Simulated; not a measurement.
**GaP monolayer under uniaxial strain along a, the zigzag direction, with the width clamped**

Aim: how do the optical modes of GaP monolayer shift and split under this strain?

Method: DFT LDA, scalar-relativistic, plane waves, PAW; PAW set soft_1.

Most raw output is cut from this account.

## 1. Starting point

The cell holds 2 atoms: 1 Ga and 1 P. Cell: a = 3.900 Å, b = 3.900 Å, c = 24.600 Å, α = 90.0°, β = 90.0°, γ = 120.0°. Vacuum lies along c. The height across the vacuum is the one that the program set for its solve, not the one typed.

## 2. Relaxation

The cell and atoms are relaxed, since residual forces and stress would shift the frequencies. The program lengthens the typed cell of 20.0 Å along the normal to 24.6 Å, as its cut-off of the electrostatics needs, and moves no atom.

Input file input.yaml:

```yaml
crystal:
  lattice:
    - [3.9, 0.0, 0.0]
    - [-1.95, 3.3775, 0.0]
    - [0.0, 0.0, 20.0]
  atoms:
    - { symbol: Ga, position: [0.333333, 0.666667, 0.51] }
    - { symbol: P, position: [0.666667, 0.333333, 0.49] }
  periodic: [true, true, false]
kpoints:
  mp_grid: { grid: [9, 9, 1] }
hamiltonian:
  xc: lda
  pseudopotentials: { kind: paw, paw: { folder: soft_1 }, xc_functional: pbe }
scf:
  occupations: { method: gaussian, width: 0.02 }
output:
  forces: true
  stress: true
  eigenvalues: true
  write_density: true
  write_potential: true
  elf: true
  volumetric_format: npy
relax:
  adjacent_minimum: "off"
  f_tol: 0.005
  max_steps: 80
  cell: { stress_2d_tol: 0.02 }
```

Run with:

```bash
$ dft run input.yaml --threads 4 --pin off --max-ram 16384MiB --backend cpu --events-out ev --progress --plain --runs-dir out
```

It took 9.4 s on 4 threads of Arm Neoverse V2, shared host; peak memory 0.52 GiB.

The steps of the relaxation:

```csv
step,energy less that of the first step (eV),largest force component (eV/Å),volume (Å³)
1,0.0000,0.1707,324.04
2,-0.0272,0.1191,317.06
3,-0.0362,0.0325,310.41
4,-0.0364,0.0293,312.90
5,-0.0371,0.0013,312.04
6*,-0.0369,0.0013,312.04
```

Relaxation steps marked * repeat the geometry before them on a plane-wave basis chosen anew for their cell, so energy and pressure can jump there.

Forces are held to the 6 operations that the run works with; a distortion that breaks them can't arise in this run.

```csv
cell as run,before,after,change
a (Å),3.900,3.827,-1.9 %
b (Å),3.900,3.827,-1.9 %
```

The atoms that moved most (Å, along periodic axes as changes of fractional coordinates times the final cell, across vacuum about the mean position):

```csv
atom,dx,dy,dz,length
Ga1,0.000,0.000,-0.030,0.030
P2,0.000,0.000,0.030,0.030
```

Final coordinates:

```xyz
2
Lattice="3.8271 0.0000 0.0000 -1.9136 3.3144 0.0000 0.0000 0.0000 24.6000" Properties=species:S:1:pos:R:3
Ga    0.0000    2.2096   10.1702
P     1.9136    1.1048    9.8298
```

Numbers from this step:

| Property | Result |
| --- | --- |
| gap on the k-mesh | 1.834 eV |
| area per atom | 6.342 Å² |

Electrostatic potential energy in the ac plane at fractional y = 0.333, with atoms of P within 0.2 Å of it. With pseudopotentials it is smooth inside the atoms' cores, unlike the true potential.

Values in eV, 24 rows by 14 columns, each cell a mean:
```
  0   0   0   0   0   0   0   0   0   0   0   0   0   0
  0   0   0   0   0   0   0   0   0   0   0   0   0   0
  0   0   0   0   0   0   0   0   0   0   0   0   0   0
  0   0   0   0   0   0   0   0   0   0   0   0   0   0
  0   0   0   0   0   0   0   0   0   0   0   0   0   0
  0   0   0   0   0   0   0   0   0   0   0   0   0   0
  0   0   0   0   0   0   0   0   0   0   0   0   0   0
  0   0   0   0   0   0   0   0   0   0   0   0   0   0
  0   0   0   0   0   0   0   0   0   0   0   0   0   0
  0   0   0   0   0   0   0   0   0   0   0   0   0   0
  0   0   0   0   0   0   0   0   0   0   0   0   0   0
  0   0   0   0   0   0   0   0   0   0   0   0   0   0
 -1  -1  -1  -1  -1  -1  -1  -1  -1  -1  -1  -1  -1  -1
 -4  -5  -6  -6  -5  -5  -6  -9 -10 -10 -10  -9  -7  -5
 -5  -5  -6  -6  -5  -7 -11 -13 -13 -13 -13 -13 -12  -9
 -1  -1  -1  -1  -1  -1  -2  -4  -5  -5  -5  -4  -2  -1
  0   0   0   0   0   0   0   0   0   0   0   0   0   0
  0   0   0   0   0   0   0   0   0   0   0   0   0   0
  0   0   0   0   0   0   0   0   0   0   0   0   0   0
  0   0   0   0   0   0   0   0   0   0   0   0   0   0
  0   0   0   0   0   0   0   0   0   0   0   0   0   0
  0   0   0   0   0   0   0   0   0   0   0   0   0   0
  0   0   0   0   0   0   0   0   0   0   0   0   0   0
  0   0   0   0   0   0   0   0   0   0   0   0   0   0
```
Columns run along a (3.8 Å; values clipped at the 3rd and 97th percentile), rows up along c (24.6 Å). Atoms in or near the plane, at fractional coordinates: P at (0.67, 0.40).

Valence density in the ac plane at fractional y = 0.333, with atoms of P within 0.2 Å of it. It is the smooth field of the valence electrons, not physical close to the nuclei.

Ten steps, logarithmic in the rise over the least value, from '0' (0.00 e/Å³) to '9' (0.66 e/Å³), each cell a mean:
```
00000000000000
00000000000000
00000000000000
00000000000000
00000000000000
00000000000000
00000000000000
00000000000000
00000000000000
00000000000000
00000000000000
00000000000000
33333344444443
77777789999988
77777899989999
44344567788765
10001111222211
00000000000000
00000000000000
00000000000000
00000000000000
00000000000000
00000000000000
00000000000000
```
Columns run along a (3.8 Å), rows up along c (24.6 Å). Atoms in or near the plane, at fractional coordinates: P at (0.67, 0.40).

ELF in the ac plane at fractional y = 0.333, with atoms of P within 0.2 Å of it. It is the smooth field of the valence electrons, not physical close to the nuclei.

Values, 24 rows by 14 columns, each cell a mean:
```
0.00 0.00 0.00 0.00 0.00 0.00 0.00 0.00 0.00 0.00 0.00 0.00 0.00 0.00
0.00 0.00 0.00 0.00 0.00 0.00 0.00 0.00 0.00 0.00 0.00 0.00 0.00 0.00
0.00 0.00 0.00 0.00 0.00 0.00 0.00 0.00 0.00 0.00 0.00 0.00 0.00 0.00
0.00 0.00 0.00 0.00 0.00 0.00 0.00 0.00 0.00 0.00 0.00 0.00 0.00 0.00
0.00 0.00 0.00 0.00 0.00 0.00 0.00 0.00 0.00 0.00 0.00 0.00 0.00 0.00
0.00 0.00 0.00 0.00 0.00 0.00 0.00 0.00 0.00 0.00 0.00 0.00 0.00 0.00
0.00 0.00 0.00 0.00 0.00 0.00 0.00 0.00 0.00 0.00 0.00 0.00 0.00 0.00
0.00 0.00 0.00 0.00 0.00 0.00 0.00 0.00 0.00 0.00 0.00 0.00 0.00 0.00
0.00 0.00 0.00 0.00 0.00 0.00 0.00 0.00 0.00 0.00 0.00 0.00 0.00 0.00
0.00 0.00 0.00 0.00 0.00 0.00 0.00 0.00 0.00 0.00 0.00 0.00 0.00 0.00
0.00 0.00 0.00 0.00 0.00 0.00 0.00 0.00 0.01 0.01 0.01 0.00 0.00 0.00
0.03 0.02 0.02 0.02 0.02 0.04 0.05 0.08 0.10 0.11 0.10 0.09 0.06 0.04
0.21 0.17 0.15 0.16 0.20 0.27 0.34 0.43 0.47 0.49 0.48 0.44 0.37 0.30
0.48 0.34 0.29 0.31 0.42 0.61 0.72 0.75 0.68 0.62 0.65 0.73 0.74 0.67
0.55 0.34 0.25 0.29 0.47 0.71 0.80 0.68 0.37 0.22 0.27 0.57 0.80 0.77
0.32 0.16 0.09 0.12 0.25 0.50 0.68 0.81 0.86 0.87 0.87 0.83 0.74 0.59
0.05 0.02 0.01 0.01 0.04 0.11 0.22 0.35 0.43 0.47 0.45 0.38 0.27 0.15
0.00 0.00 0.00 0.00 0.00 0.01 0.01 0.03 0.04 0.05 0.04 0.03 0.02 0.01
0.00 0.00 0.00 0.00 0.00 0.00 0.00 0.00 0.00 0.00 0.00 0.00 0.00 0.00
0.00 0.00 0.00 0.00 0.00 0.00 0.00 0.00 0.00 0.00 0.00 0.00 0.00 0.00
0.00 0.00 0.00 0.00 0.00 0.00 0.00 0.00 0.00 0.00 0.00 0.00 0.00 0.00
0.00 0.00 0.00 0.00 0.00 0.00 0.00 0.00 0.00 0.00 0.00 0.00 0.00 0.00
0.00 0.00 0.00 0.00 0.00 0.00 0.00 0.00 0.00 0.00 0.00 0.00 0.00 0.00
0.00 0.00 0.00 0.00 0.00 0.00 0.00 0.00 0.00 0.00 0.00 0.00 0.00 0.00
```
Columns run along a (3.8 Å), rows up along c (24.6 Å). Atoms in or near the plane, at fractional coordinates: P at (0.67, 0.40).

## 3. Tight relaxation

Phonons need small forces and stress, so the relaxation is finished with tight tolerances on 9×9×1 k points.

input.yaml, the sections that differ from step 2:

```yaml
crystal:
  lattice:
    - [3.8271330112, 0.0, 0.0]
    - [-1.9135665056, 3.3143944114, 0.0]
    - [0.0, 0.0, 24.6]
  atoms:
    - { symbol: Ga, position: [0.3333333333, 0.6666666667, 0.4134216414] }
    - { symbol: P, position: [0.6666666667, 0.3333333333, 0.3995864887] }
  periodic: [true, true, false]
scf:
  occupations: { method: fixed }
output:
  forces: true
  stress: true
  eigenvalues: true
relax:
  adjacent_minimum: "off"
  f_tol: 0.001
  max_steps: 60
  cell: { stress_2d_tol: 0.002 }
# kpoints, hamiltonian: as in step 2
```

Run time: 6 s. Hardware: 4 threads; peak memory 0.5 GiB.

Little changed from the start: no atom moved by 0.005 Å and no cell edge by 0.1 %.

Numbers from this step:

| Item | Value |
| --- | --- |
| gap on the k-mesh | 1.839 eV |
| area per atom | 6.34 Å² |

The largest force component left is 0.46 meV/Å, within the tolerances set.

## 4. Zone-centre response at rest

Phonons follow from the second derivative of the energy, found here by linear response.

The modes at rest are the reference of the series.

input.yaml, the sections that differ from step 3:

```yaml
crystal:
  lattice:
    - [3.8265854245, 0.0, 0.0]
    - [-1.9132927123, 3.3139201874, 0.0]
    - [0.0, 0.0, 24.6]
  atoms:
    - { symbol: Ga, position: [0.3333333333, 0.6666666667, 0.4134533489] }
    - { symbol: P, position: [0.6666666667, 0.3333333333, 0.3995547812] }
  periodic: [true, true, false]
output:
  eigenvalues: true
phonons:
  method: dfpt
# kpoints, hamiltonian, scf: as in step 3
# relax: removed
```

Wall time 13 s (4 threads); peak memory 0.74 GiB.

This step gave:

```
sum-rule residual before enforcement                    : 1.02e-4 eV/Å²
point group                                             : 3m
highest optical mode at the zone centre (no LO-TO term) : 436.5 cm⁻¹
lowest optical zone-centre mode                         : 119.1 cm⁻¹
```

Without the LO-TO term. Patterns of degenerate modes are one choice out of their space. The modes at Γ (shares of kinetic energy by element, %):

```csv
mode,frequency (cm⁻¹),symmetry,Ga %,P %
1,0.0,acoustic,69,31
2,0.0,acoustic,69,31
3,0.0,acoustic,69,31
4,119.1,A1,31,69
5,436.5,E,31,69
6,436.5,E,31,69
```

Displacements in mode 4 (119.1 cm⁻¹), the largest set to 1:
```
Ga1  0.00  0.00 -0.44
P2   0.00  0.00  1.00
```

Displacements in mode 5 (436.5 cm⁻¹), the largest set to 1:
```
Ga1  0.00 -0.44  0.00
P2   0.00  1.00  0.00
```

Before it was imposed, the acoustic sum rule was missed by 1.0e-4 eV/Å². Small misses are needed for a sound result but don't prove that mesh and cutoff are converged. The lowest optical mode is real, 119 cm⁻¹.

## 5. A member of the series: uniaxial strain of +5 % along a, the zigzag direction, with the width clamped

The cell takes a uniaxial strain of +5 % along a, the zigzag direction, with the width clamped. The cell is held, and the atoms relax in it.

input.yaml, the sections that differ from step 4:

```yaml
crystal:
  lattice:
    - [4.0179146956, 0.0, 0.0]
    - [-2.0089573478, 3.3139201874, 0.0]
    - [0.0, 0.0, 24.6]
  atoms:
    - { symbol: Ga, position: [0.3312574222, 0.6625148444, 0.4117819839] }
    - { symbol: P, position: [0.6687425778, 0.3374851556, 0.4012261462] }
  periodic: [true, true, false]
output:
  forces: true
  stress: true
  eigenvalues: true
relax:
  adjacent_minimum: "off"
  f_tol: 0.001
  max_steps: 60
# kpoints, hamiltonian, scf: as in step 4
# phonons: removed
```

It took 13 s on 4 threads; peak memory 0.55 GiB; 49 s of CPU time.

The steps of the relaxation:

```csv
step,energy less that of the first step (eV),largest force component (eV/Å)
1,0.0000,0.0774
2,-0.0002,0.0326
3,-0.0003,0.0047
4,-0.0003,0.0004
5,-0.0003,0.0004
```

Forces are held to the 2 operations that the run works with; a distortion that breaks them can't arise in this run.

Final coordinates:

```cif
data_structure
_symmetry_space_group_name_H-M 'P 1'
_symmetry_Int_Tables_number 1
_cell_length_a 4.0179
_cell_length_b 3.8753
_cell_length_c 24.6000
_cell_angle_alpha 90.000
_cell_angle_beta 90.000
_cell_angle_gamma 121.225
_cell_volume 327.55
loop_
_atom_site_label
_atom_site_type_symbol
_atom_site_fract_x
_atom_site_fract_y
_atom_site_fract_z
_atom_site_occupancy
Ga1 Ga 0.33081 0.66162 0.41146 1
P2 P 0.66919 0.33838 0.40154 1
```

Numbers from this step:

```yaml
gap_on_the_k_mesh: 1.060 eV
area_per_atom: 6.658 Å²
```

The largest force component left is 0.65 meV/Å.

## 6. Zone-centre modes of the member: uniaxial strain of +5 % along a, the zigzag direction, with the width clamped

The zone-centre modes follow for uniaxial strain of +5 % along a, the zigzag direction, with the width clamped.

input.yaml, the sections that differ from step 5:

```yaml
crystal:
  lattice:
    - [4.0179146956, 0.0, 0.0]
    - [-2.0089573478, 3.3139201874, 0.0]
    - [0.0, 0.0, 24.6]
  atoms:
    - { symbol: Ga, position: [0.3308114093, 0.6616228186, 0.4114642666] }
    - { symbol: P, position: [0.6691885907, 0.3383771814, 0.4015438635] }
  periodic: [true, true, false]
output:
  eigenvalues: true
phonons:
  method: dfpt
# kpoints, hamiltonian, scf: as in step 5
# relax: removed
```

Wall time 19 s (4 threads); peak memory 0.77 GiB; 71 s of CPU time.

This step gave:

| Item | Value |
| --- | --- |
| sum-rule residual before enforcement | 8.77e-5 eV/Å² |
| point group | m |
| highest optical mode at the zone centre (no LO-TO term) | 410.4 cm⁻¹ |
| lowest optical zone-centre mode | 85.91 cm⁻¹ |

Without the LO-TO term. Patterns of degenerate modes are one choice out of their space. The modes at Γ (shares of kinetic energy by element, %):

```csv
mode,frequency (cm⁻¹),symmetry,Ga %,P %
1,0.0,acoustic,69,31
2,0.0,acoustic,69,31
3,0.0,acoustic,69,31
4,85.9,A',31,69
5,393.7,A'',31,69
6,410.4,A',31,69
```

Displacements in mode 4 (85.9 cm⁻¹), the largest set to 1:
```
Ga1  0.00  0.00 -0.44
P2   0.00  0.01  1.00
```

Displacements in mode 6 (410.4 cm⁻¹), the largest set to 1:
```
Ga1  0.00 -0.44  0.00
P2   0.00  1.00 -0.01
```

The lowest optical mode is real, 85.9 cm⁻¹, and the highest lies at 410.4 cm⁻¹.

## 7. Relaxation of a member: uniaxial strain of -3 % along a, the zigzag direction, with the width clamped

The cell takes a uniaxial strain of -3 % along a, the zigzag direction, with the width clamped. The cell is held, and the atoms relax in it.

input.yaml, the sections that differ from step 6:

```yaml
crystal:
  lattice:
    - [3.7117878619, 0.0, 0.0]
    - [-1.8558939309, 3.3139201874, 0.0]
    - [0.0, 0.0, 24.6]
  atoms:
    - { symbol: Ga, position: [0.3345109265, 0.6690218531, 0.4144303766] }
    - { symbol: P, position: [0.6654890735, 0.3309781469, 0.3985777535] }
  periodic: [true, true, false]
output:
  forces: true
  stress: true
  eigenvalues: true
relax:
  adjacent_minimum: "off"
  f_tol: 0.001
  max_steps: 60
# kpoints, hamiltonian, scf: as in step 6
# phonons: removed
```

Run time: 11 s. Hardware: 4 threads; peak memory 0.53 GiB.

The steps of the relaxation:

```csv
step,energy less that of the first step (eV),largest force component (eV/Å)
1,0.0000,0.1364
2,-0.0007,0.0560
3,-0.0010,0.0070
4,-0.0010,0.0003
5,-0.0010,0.0003
```

The run keeps the 2 symmetry operations that it works with, so distortions that break them were not tested.

The atoms that moved most (Å):

```csv
atom,dx,dy,dz,length
Ga1,0.000,0.004,0.012,0.013
P2,0.000,-0.004,-0.012,0.013
```

Final coordinates:

```cif
data_structure
_symmetry_space_group_name_H-M 'P 1'
_symmetry_Int_Tables_number 1
_cell_length_a 3.7118
_cell_length_b 3.7982
_cell_length_c 24.6000
_cell_angle_alpha 90.000
_cell_angle_beta 90.000
_cell_angle_gamma 119.250
_cell_volume 302.59
loop_
_atom_site_label
_atom_site_type_symbol
_atom_site_fract_x
_atom_site_fract_y
_atom_site_fract_z
_atom_site_occupancy
Ga1 Ga 0.33513 0.67027 0.41492 1
P2 P 0.66487 0.32973 0.39809 1
```

Numbers from this step:

| Property | Result |
| --- | --- |
| gap on the k-mesh | 2.096 eV |
| area per atom | 6.15 Å² |

The largest force component left is 0.52 meV/Å.

For the gap on the k-mesh, step 5 gave 1.06 eV; this run, with strain -3 %, gives 2.10 eV.

## 8. Zone-centre modes of the member: uniaxial strain of -3 % along a, the zigzag direction, with the width clamped

The zone-centre modes follow for uniaxial strain of -3 % along a, the zigzag direction, with the width clamped.

input.yaml, the sections that differ from step 7:

```yaml
crystal:
  lattice:
    - [3.7117878619, 0.0, 0.0]
    - [-1.8558939309, 3.3139201874, 0.0]
    - [0.0, 0.0, 24.6]
  atoms:
    - { symbol: Ga, position: [0.3351342204, 0.6702684409, 0.4149210773] }
    - { symbol: P, position: [0.6648657796, 0.3297315591, 0.3980870528] }
  periodic: [true, true, false]
output:
  eigenvalues: true
phonons:
  method: dfpt
# kpoints, hamiltonian, scf: as in step 7
# relax: removed
```

The job ended after 16 s (4 threads; peak memory 0.73 GiB).

This step gave:

| Quantity | Value |
| --- | --- |
| sum-rule residual before enforcement | 2.37e-4 eV/Å² |
| highest optical mode at the zone centre (no LO-TO term) | 452.4 cm⁻¹ |
| lowest optical zone-centre mode | 144.5 cm⁻¹ |

Without the LO-TO term. Patterns of degenerate modes are one choice out of their space. Modes at Γ, with each element's share of the kinetic energy:

```csv
mode,frequency (cm⁻¹),symmetry,Ga %,P %
1,0.0,acoustic,69,31
2,0.0,acoustic,69,31
3,0.0,acoustic,69,31
4,144.5,A',31,69
5,450.9,A',31,69
6,452.4,A'',31,69
```

The lowest optical mode is real, 145 cm⁻¹, and the highest lies at 452.4 cm⁻¹.

## 9. The series together

The members are set side by side, also those not shown above.

Energies are extrapolated to zero smearing, and E0 is that at rest; the cell is clamped and the atoms are relaxed. State of the crystal along the series:

```csv
strain (%),E - E0 (meV/atom),gap on mesh (eV)
-3,12.71,2.096
-2,5.609,2.111
-1,1.393,1.99
0,0,1.839
1,1.365,1.684
2,5.417,1.528
3,12.07,1.369
4,21.24,1.213
5,32.82,1.06
```

Optical modes are counted from below at rest and tracked from member to member by their patterns, and modes that stay within 0.3 cm⁻¹ of each other stand once; labels, where given, are those at rest, then, where named, those of the strained cell; the cell is clamped and the atoms are relaxed. Optical modes along the series:

```csv
strain (%),optical mode 1 A1 to A' (cm⁻¹),optical mode 2 E to A'' single part (cm⁻¹),optical mode 3 E to A' single part (cm⁻¹)
-3,144.5,452.4,450.9
-2,136,447.9,446.1
-1,127.4,442.6,441.4
0,119.1,436.5,436.5
1,111.2,429.6,431.5
2,104.2,421.6,426.2
3,96.94,413.2,421.1
4,91.05,403.8,415.8
5,85.91,393.7,410.4
```

Value and slope at zero strain of a cubic (a lower polynomial where under five rows exist) through the rows within 2 % of rest. Slopes at rest:

```csv
mode,frequency (cm⁻¹),shift per percent of strain (cm⁻¹)
optical mode 1 A1 to A',119,-8.13
optical mode 2 E to A'' single part,436.5,-6.53
optical mode 3 E to A' single part,436.5,-4.98
```

## 10. What came out

| Property | Result |
| --- | --- |
| members | 9 |
| highest optical mode at the zone centre (no LO-TO term), at rest | 436.5 cm⁻¹ |
| optical mode 1 A1 to A', shift per percent | -8.13 cm⁻¹ |
| optical mode 2 E to A'' single part, shift per percent | -6.53 cm⁻¹ |
| optical mode 3 E to A' single part, shift per percent | -4.98 cm⁻¹ |

In words: The strain lowers the symmetry: the level at 436.5 cm⁻¹ splits, into 393.7 and 410.4 cm⁻¹ at +5 %. The fastest shift in the table of slopes is -8.1 cm⁻¹ for each percent (optical mode 1 A1 to A'). The width is clamped, so the contraction across the strain that a free sheet shows is left out. These are harmonic frequencies at zero temperature: anharmonic shifts, linewidths and thermal expansion are left out. The starting cell was built on a prototype and not taken from a measurement. The PAW files were made for PBE; the program adapts parts of them to the functional of the run, but their partial waves stay those of PBE, an approximation that was not tested in this session. Only the zone centre was solved, so an instability at another wavevector cannot show here. In a sheet the LO-TO splitting vanishes at the zone centre, so no such term is missing here.

[Logs are printed without paths, hosts, clocks, repeated set-up lines and the standing remarks that a program may print on its own settings, such as how far it seeks lower states.]

[Hosts, paths, dates, database ids (printed as entryN), source tags and the programs' standing remarks are cut or masked in the printed files.]
